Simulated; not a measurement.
**AlP (F-43m):C_P (−1), local modes and isotope shifts**

Aim: the vibrational modes that C_P brings to AlP (F-43m) at charge −1. Model: a cell of 216 host atoms with 1 P taken out and 1 C put in, relaxed beforehand.

Method: plane-wave PAW DFT, LDA; finite-displacement force constants among the atoms nearest to a defect, the others at rest.

## Step 1: Starting point

The cell holds 216 atoms: 108 Al, 107 P and 1 C. Cell: a = 16.301 Å, b = 16.301 Å, c = 16.301 Å, α = 90.0°, β = 90.0°, γ = 90.0°. It derives from AlP (space group F-43m). Nearest the centre at fractional (0.417, 0.417, 0.583): C109 at 0.00 Å, Al106 at 1.98 Å, Al107 at 1.98 Å, Al113 at 1.98 Å, Al116 at 1.98 Å, P39 at 3.75 Å, P40 at 3.75 Å, P110 at 3.75 Å. The cell carries charge −1.

The cell's shortest repeat is 16.3 Å.

## Step 2: Vibrational modes, charge −1

Displacing only the atoms next to the defect is far cheaper than the whole cell and serves for modes that stay there; each atom costs up to six self-consistent solves.

The 5 atoms nearest to the defect's light atom are displaced in turn, the others stay at rest.

The input, phon.qm1/input.yaml:

```yaml
crystal:
  lattice:
    - [16.30124751, 0.0, 0.0]
    - [0.0, 0.0, -16.30124751]
    - [0.0, 16.30124751, 0.0]
  atoms:
    - { symbol: Al, position: [0.00023132388, 6.664781e-05, -1.003465e-05] }
    - { symbol: Al, position: [0.00016486023, 0.16689437793, 0.16683608637] }
[... 13 atom lines left out ...]
    - { symbol: P, position: [0.25412540079, 0.25396810869, 0.58469832386] }
[... 18 atom lines left out ...]
    - { symbol: Al, position: [0.16875381281, 0.33324006752, 0.5001098534] }
[... 1 atom line left out ...]
    - { symbol: P, position: [0.08437233708, 0.41661451721, 0.58345083743] }
[... 1 atom line left out ...]
    - { symbol: P, position: [0.25410433014, 0.41784920311, 0.42078466137] }
    - { symbol: P, position: [0.25413248654, 0.57926769695, 0.58221655602] }
[... 3 atom lines left out ...]
    - { symbol: Al, position: [0.16877815567, 0.49994633245, 0.66680263787] }
[... 2 atom lines left out ...]
    - { symbol: P, position: [0.25412173675, 0.41535446993, 0.74610551224] }
[... 34 atom lines left out ...]
    - { symbol: Al, position: [0.33341793134, 0.16861246983, 0.50012077171] }
[... 2 atom lines left out ...]
    - { symbol: P, position: [0.41677394502, 0.08420477923, 0.58344085001] }
    - { symbol: P, position: [0.41800723525, 0.2539597883, 0.4207967567] }
[... 1 atom line left out ...]
    - { symbol: P, position: [0.5794016009, 0.25397035952, 0.58220608757] }
[... 3 atom lines left out ...]
    - { symbol: Al, position: [0.5001177491, 0.16859595906, 0.66679463761] }
[... 1 atom line left out ...]
    - { symbol: P, position: [0.41554423896, 0.25395251772, 0.74610347183] }
[... 6 atom lines left out ...]
    - { symbol: P, position: [0.41678438678, 0.41660055518, 0.2510221013] }
[... 3 atom lines left out ...]
    - { symbol: Al, position: [0.3334329149, 0.33326907548, 0.33543615052] }
    - { symbol: Al, position: [0.3465241248, 0.486849813, 0.51320083568] }
    - { symbol: Al, position: [0.48700771727, 0.34638187072, 0.51320382617] }
    - { symbol: Al, position: [0.5001162314, 0.49994960646, 0.33542429662] }
    - { symbol: C, position: [0.41676514765, 0.41661776217, 0.58344398138] }
    - { symbol: P, position: [0.41554015341, 0.57926357278, 0.42078505667] }
    - { symbol: P, position: [0.57942757265, 0.41537494929, 0.42078901397] }
    - { symbol: P, position: [0.57944682715, 0.57926896202, 0.5846767991] }
    - { symbol: Al, position: [0.34653850316, 0.34637203904, 0.65368970735] }
    - { symbol: Al, position: [0.33343918124, 0.49993703738, 0.83143613673] }
    - { symbol: Al, position: [0.50012416974, 0.33325236885, 0.83146577721] }
    - { symbol: Al, position: [0.48701559353, 0.48686606881, 0.65367596456] }
    - { symbol: P, position: [0.41678442971, 0.41661676721, 0.91585745282] }
    - { symbol: P, position: [0.41803214311, 0.57927668871, 0.74609515521] }
    - { symbol: P, position: [0.57942098648, 0.41784459063, 0.7460853334] }
[... 11 atom lines left out ...]
    - { symbol: Al, position: [0.50013052502, 0.6646263965, 0.50009475286] }
[... 1 atom line left out ...]
    - { symbol: P, position: [0.41679057102, 0.74902213874, 0.58344200409] }
[... 3 atom lines left out ...]
    - { symbol: Al, position: [0.33343561876, 0.66463945879, 0.66679271093] }
[... 40 atom lines left out ...]
    - { symbol: Al, position: [0.66479356991, 0.49995921551, 0.5001004626] }
[... 2 atom lines left out ...]
    - { symbol: P, position: [0.74919437157, 0.41661227055, 0.58344516008] }
[... 3 atom lines left out ...]
    - { symbol: Al, position: [0.66477851162, 0.33326491974, 0.66677745704] }
[... 30 atom lines left out ...]
    - { symbol: P, position: [0.91677589572, 0.91661738984, 0.91666922029] }
  host:
    repeats: [3, 3, 3]
    atoms:
      - { symbol: Al, position: [0.0, 0.0, 0.0] }
      - { symbol: Al, position: [0.0, 0.5, 0.5] }
      # ... 6 more atoms of the perfect host
total_charge: -1
basis:
  ecutwfc: 420
  xc_grid: 2
hamiltonian:
  xc: lda
kpoints:
  mp_grid: { grid: [1, 1, 1] }
scf:
  occupations: { method: fermi_dirac, width: 0.01 }
  max_iter: 60
output: {}
checkpoint:
  read: "../qm1.relax_smeared.run"
  write: "../phon.qm1.run"
  compress: false
  write_wavefunctions: false
  write_every: 100000
phonons:
  supercell: [1, 1, 1]
  displaced_sites: [105, 106, 108, 112, 115]
```

The run is started by

```console
$ dft run input.yaml --threads 8 --pin off --max-ram 14131MiB --backend cpu --events-out ev --progress --plain --runs-dir out
```

Numbers of over 12 decimals in the logs are rounded to 6 here.

The log of the run:

```text
[... repeated set-up lines and file paths are left out, and long positions are rounded to six places ...]
Engine: dft, aarch64-unknown-linux-gnu
Pseudopotentials: kind: paw
Pseudopotential: Al, paw, valence charge 3, recommended cutoff 420 eV (normal), Al.paw
Pseudopotential: P, paw, valence charge 5, recommended cutoff 420 eV (normal), P.paw
Pseudopotential: C, paw, valence charge 4, recommended cutoff 420 eV (normal), C.paw
Functional definition: SPW92
  exchange = slater_x
  correlation = pw_c
Crystal: 216 atoms, lattice volume = 4331.741 Å³
Basis set: ecut = 420 eV, 84823 PW (Γ), exchange–correlation on 240×240×240 points (8 copies of the dense FFT grid, shifted against one another)
Bands: 648, of which v1, the nominal top of the filled ones, is band 432 counted from 1 (431 counted from 0)
Symmetry: 1 space group operations
k-points: 1
Non-local potential: Al, projectors of the file, l = 0: 2, l = 1: 2, l = 2: 1
Non-local potential: P, projectors of the file, l = 0: 2, l = 1: 2, l = 2: 2
Non-local potential: C, projectors of the file, l = 0: 2, l = 1: 2, l = 2: 1
PAW form: soft (Blöchl's): semilocal exchange-correlation on the pseudo side does not see the compensation charge
PAW frozen core: Al, regenerated for the run's functional, and the local potential with it (the file was generated under x = pbe(κ = 0.804, μ = 0.219515), c = pbe(β = 0.066725))
PAW frozen core: P, regenerated for the run's functional, and the local potential with it (the file was generated under x = pbe(κ = 0.804, μ = 0.219515), c = pbe(β = 0.066725))
PAW frozen core: C, regenerated for the run's functional, and the local potential with it (the file was generated under x = pbe(κ = 0.804, μ = 0.219515), c = pbe(β = 0.066725))
PAW one-centre angular grid: Al, 110 points (default); XC on 64 Gauss nodes
PAW one-centre angular grid: P, 110 points (default); XC on 64 Gauss nodes
PAW one-centre angular grid: C, 110 points (default); XC on 64 Gauss nodes
Initial density: read from a saved state, or passed on in memory by an earlier SCF of this step, an earlier step, the calling program or the single point that the run made first
Initial wavefunctions: those read from a saved state, or passed on in memory by an earlier step or the calling program
Functional: x = slater, c = lda
iter 1 solved again at ethr=2.80e-12 eV; its pass at ethr=3.10e-3 eV (dr2=2.42e-8 eV) is discarded
SCF iter   1: F=—  HF=-133432.852507 eV  |F-HF|=—  |Δ(HF+E_count)|=         —  Δρ=6.07e-7  dr2=2.42e-8  ethr=2.80e-12  ⟨swp⟩=3.0  Hψ=1802  notcnv=0
preconditioner: auto → Resta (q_TF=auto, 2.085 Å⁻¹)  ε∞=4.9  [insulator: Δε(μ)=1.393 eV  Ē_g=8.434 eV  σ=0.010 eV  W_gap=1.00  n_scr=690 (ndim 8)  ℏωp=16.6 eV  f_vac=0.000  D(μ)=0.00/eV (n_scr^D=0)  ε∞_Penn≈4.9]
SCF iter   2: F=—  HF=-133432.852507 eV  |F-HF|=—  |Δ(HF+E_count)|=   2.30e-9  Δρ=3.12e-7  dr2=8.21e-9  ethr=2.80e-12  ⟨swp⟩=2.0  Hψ=1065  notcnv=0
SCF iter   3: F=—  HF=-133432.852507 eV  |F-HF|=—  |Δ(HF+E_count)|=  3.78e-10  Δρ=1.87e-7  dr2=2.27e-9  ethr=1.00e-12  ⟨swp⟩=2.0  Hψ=1003  notcnv=0
SCF iter   4: F=-133432.852507 eV  HF=-133432.852507 eV  |F-HF|=8.73e-11  |Δ(HF+E_count)|=  2.91e-10  Δρ=1.39e-8  dr2=1.03e-11  ethr=1.00e-12  ⟨swp⟩=6.0  Hψ=2919  notcnv=0
SCF 1 converged in 4 iterations: F = -133432.852507 eV  dr2 = 1.03e-11
[...]
SCF 2 converged in 8 iterations: F = -133432.852477 eV  dr2 = 3.57e-12
[...]
SCF 3 converged in 3 iterations: F = -133432.852469 eV  dr2 = 3.93e-12
[...]
SCF 4 converged in 8 iterations: F = -133432.852472 eV  dr2 = 3.37e-12
[...]
SCF 5 converged in 3 iterations: F = -133432.852473 eV  dr2 = 3.87e-12
[...]
SCF 6 converged in 8 iterations: F = -133432.852475 eV  dr2 = 3.57e-12
[...]
SCF 7 converged in 3 iterations: F = -133432.852471 eV  dr2 = 3.81e-12
[...]
SCF 8 converged in 8 iterations: F = -133432.852480 eV  dr2 = 3.06e-12
[...]
SCF 9 converged in 3 iterations: F = -133432.852466 eV  dr2 = 3.86e-12
[...]
SCF 10 converged in 8 iterations: F = -133432.852469 eV  dr2 = 2.36e-12
[...]
SCF 11 converged in 3 iterations: F = -133432.852476 eV  dr2 = 3.39e-12
[...]
SCF 12 converged in 8 iterations: F = -133432.852468 eV  dr2 = 2.32e-12
[...]
SCF 13 converged in 3 iterations: F = -133432.852477 eV  dr2 = 3.55e-12
[...]
SCF 14 converged in 8 iterations: F = -133432.852459 eV  dr2 = 2.23e-12
[...]
SCF 27 converged in 3 iterations: F = -133432.852475 eV  dr2 = 3.82e-12
[...]
SCF 28 converged in 8 iterations: F = -133432.852468 eV  dr2 = 3.23e-12
[...]
SCF 29 converged in 3 iterations: F = -133432.852478 eV  dr2 = 3.58e-12
[...]
SCF 30 converged in 8 iterations: F = -133432.852478 eV  dr2 = 3.28e-12
[...]
SCF 31 converged in 3 iterations: F = -133432.852468 eV  dr2 = 3.92e-12
SCF converged after 4 iterations
Free energy (F): -133432.852507 eV
Harris-Foulkes:  -133432.852507 eV  (|F-HF|=8.73e-11)
Internal energy: -133432.852507 eV  (E = F + TS)
E sigma→0 (E₀):  -133432.852507 eV
Fermi energy:    5.698915 eV
--- Per-component energies (eV) ---
  E_band       = 435.530033
  E_kinetic    = 10229.467567
  E_local      = -9056.497950  (includes V_loc(G=0)·N_el)
  E_nonlocal   = 5037.281323
  E_hartree    = 2684.808391
  E_xc         = -10890.005857
  E_vxc        = -9796.750231  (∫ρ·V_xc dr)
  E_paw        = -105779.052064  (= ΣΔE_a)
  E_vpaw       = -1347.587379  (= ΣTr[D̂ρ^β])
  E_aug_tail   = -0.000064  (compensation charges beyond the density's cutoff)
  E_ewald      = -25677.490679
  E_core_change = 18.636827  (= ΣΔE_core)
  E_smearing   = -0.000000  (= −TS)
  E_closure    = -0.000000  (closes the sum)
  E_deformation_potential = -12.258024  (in the stress; not in F)
  Σ components = -133432.852507   (vs F -133432.852507, Δ=0.00e0)
--- Forces (eV/Å), atoms counted from 1 ---
  atom   1  Al    -0.00034728     0.00081745    -0.00023547
  atom   2  Al    -0.00136748    -0.00072304     0.00116890
  [... 13 atoms left out ...]
  atom  16  P     -0.00377432     0.00072237     0.00388507
  [... 22 atoms left out ...]
  atom  39  P     -0.00352897    -0.00186298     0.00066555
  atom  40  P     -0.00379729     0.00060376    -0.00261186
  [... 45 atoms left out ...]
  atom  86  P      0.00027709    -0.00247909     0.00348364
  [... 19 atoms left out ...]
  atom 106  Al     0.00160219    -0.00013812     0.00078246
  atom 107  Al    -0.00196417     0.00010096    -0.00175559
  [... 1 atom left out ...]
  atom 109  C      0.00089978     0.00086635    -0.00018158
  atom 110  P     -0.00106408    -0.00277698    -0.00424711
  [... 2 atoms left out ...]
  atom 113  Al     0.00275527    -0.00135287    -0.00190076
  [... 2 atoms left out ...]
  atom 116  Al    -0.00090837    -0.00196386     0.00201613
  [... 100 atoms left out ...]
  max |Σ_I F_I| component: 9.19e-8 eV/Å
--- Band table (eV) ---
  k-point 0: bands = ["-6.5965", "-6.1882", "-6.1881", "-6.1823", [... 640 left out ...] "10.0877", "10.0878", "10.2279", "10.2347"]
--- Phonons: 30 displaced members + reference (amplitude 0.0025 Å, Σ member SCF iterations 171) ---
  symmetry images taken by strict's conditions (phonons.symmetry_images: auto; settled by no image being taken that strict refuses)
  force constants formed among 5 of 216 sites (Al 105, Al 106, C 108, Al 112, Al 115); the other 211 at rest. The modes move the named sites alone.
  the frequencies, the zero-point energy and the sums are of the block with the acoustic sum rule laid on its rows. Row sums over every site: 6.9e-5 eV/Å² at the most
  transpose residual: 8.8e-5 eV/Å²
  largest component of a force at the reference: 2.8e-3 eV/Å on a named site, 5.9e-3 eV/Å on a site at rest
  frequencies among the named sites at Γ of the cell (cm⁻¹): 237.61 237.63 237.66 287.65 287.71 287.72 321.48 321.53 327.06 327.08 327.12 425.53 657.65 657.78 657.83
  unstable modes among the named sites: 0
  frequencies as built, with no sum rule (cm⁻¹): 237.61 237.63 237.66 287.65 287.71 287.72 321.48 321.53 327.06 327.07 327.12 425.53 657.65 657.78 657.83
  zero-point energy: 0.347095 eV/cell   skipped modes (ω ≤ 0): 0
  not written: the harmonic force-constant file, the file of eigenvectors (these modes' are written with the force constants), the density of states and the dispersion, which are of every site
```

Wall time 20 min (8 threads of Arm Neoverse V2, shared host); peak memory 6.5 GiB; 2.6 h of CPU time.

Frequencies (cm⁻¹): 238, 238, 238, 288, 288, 288, 321, 322, 327, 327, 327, 426, 658, 658, 658.

The highest modes, neighbours within 0.3 cm⁻¹ together, with the atoms that hold the largest share of the mass-weighted motion:

```csv
mode (cm⁻¹),modes,mostly on,share
658,3,C109,0.82
426,1,4 Al atoms,1.00
327,3,4 Al atoms,0.98
322,2,4 Al atoms,1.00
288,3,4 Al atoms,1.00
```

Displacements in the mode at 658 cm⁻¹ (one member of the set), the longest set to 1:

```csv
atom,x,y,z
C109,-0.27,-0.59,-0.76
Al106,0.13,0.15,0.15
Al113,-0.07,0.11,0.11
Al107,0.04,-0.01,0.07
Al116,0.02,0.03,0.03
```

The same force constants with one atom's mass changed (harmonic; one of equivalent atoms and modes; a selection: the three modes with most weight on each atom were tried, and rows pass where the shift fits the atom's share).

```csv
atom,mass (u),new mass (u),mode (cm⁻¹),with the new mass (cm⁻¹),old over new
C109,12.011,13.003,658,637,1.033
C109,12.011,14.003,658,619,1.063
```

## Step 3: Results

| Quantity | Value |
| --- | --- |
| atoms displaced | 5 |
| highest modes | 658 (3 modes), 426, 327 (3 modes), 322 (2 modes) cm⁻¹ |
| highest mode lies on | C109, share 0.82 |

**Reading.** The highest mode among the displaced atoms lies at 658 cm⁻¹, with a share of 0.82 on C109. More than 3 % above the host's highest zone-centre mode (498 cm⁻¹, from a linear-response run of the host's unit cell, which may be at another functional or a lower cutoff, so it is good to some per cent) lie 658 cm⁻¹ (3 modes, C109). A mode above the host's spectrum can't spread into the crystal, and holding atoms can only lower the highest mode, so that one is local unless the host has higher modes off the zone centre. In the relaxed cell the nearest neighbours of C109 are Al106 at 1.98 Å, Al113 at 1.98 Å and Al107 at 1.98 Å. Limits: harmonic modes at zero temperature, the far atoms held, one cell of 216 atoms sampled at the zone centre, and LDA's own bond lengths, which move frequencies by a few per cent.

[Logs are printed without paths, hosts, clocks, repeated set-up lines and the standing remarks that a program may print on its own settings, such as how far it seeks lower states.]

[Hosts, paths, dates, database ids (printed as entryN), source tags and the programs' standing remarks are cut or masked in the printed files.]

[For some hosts the program warned that the k-mesh of the response run may be too coarse for force constants and the static dielectric constant; such warnings are not shown here.]
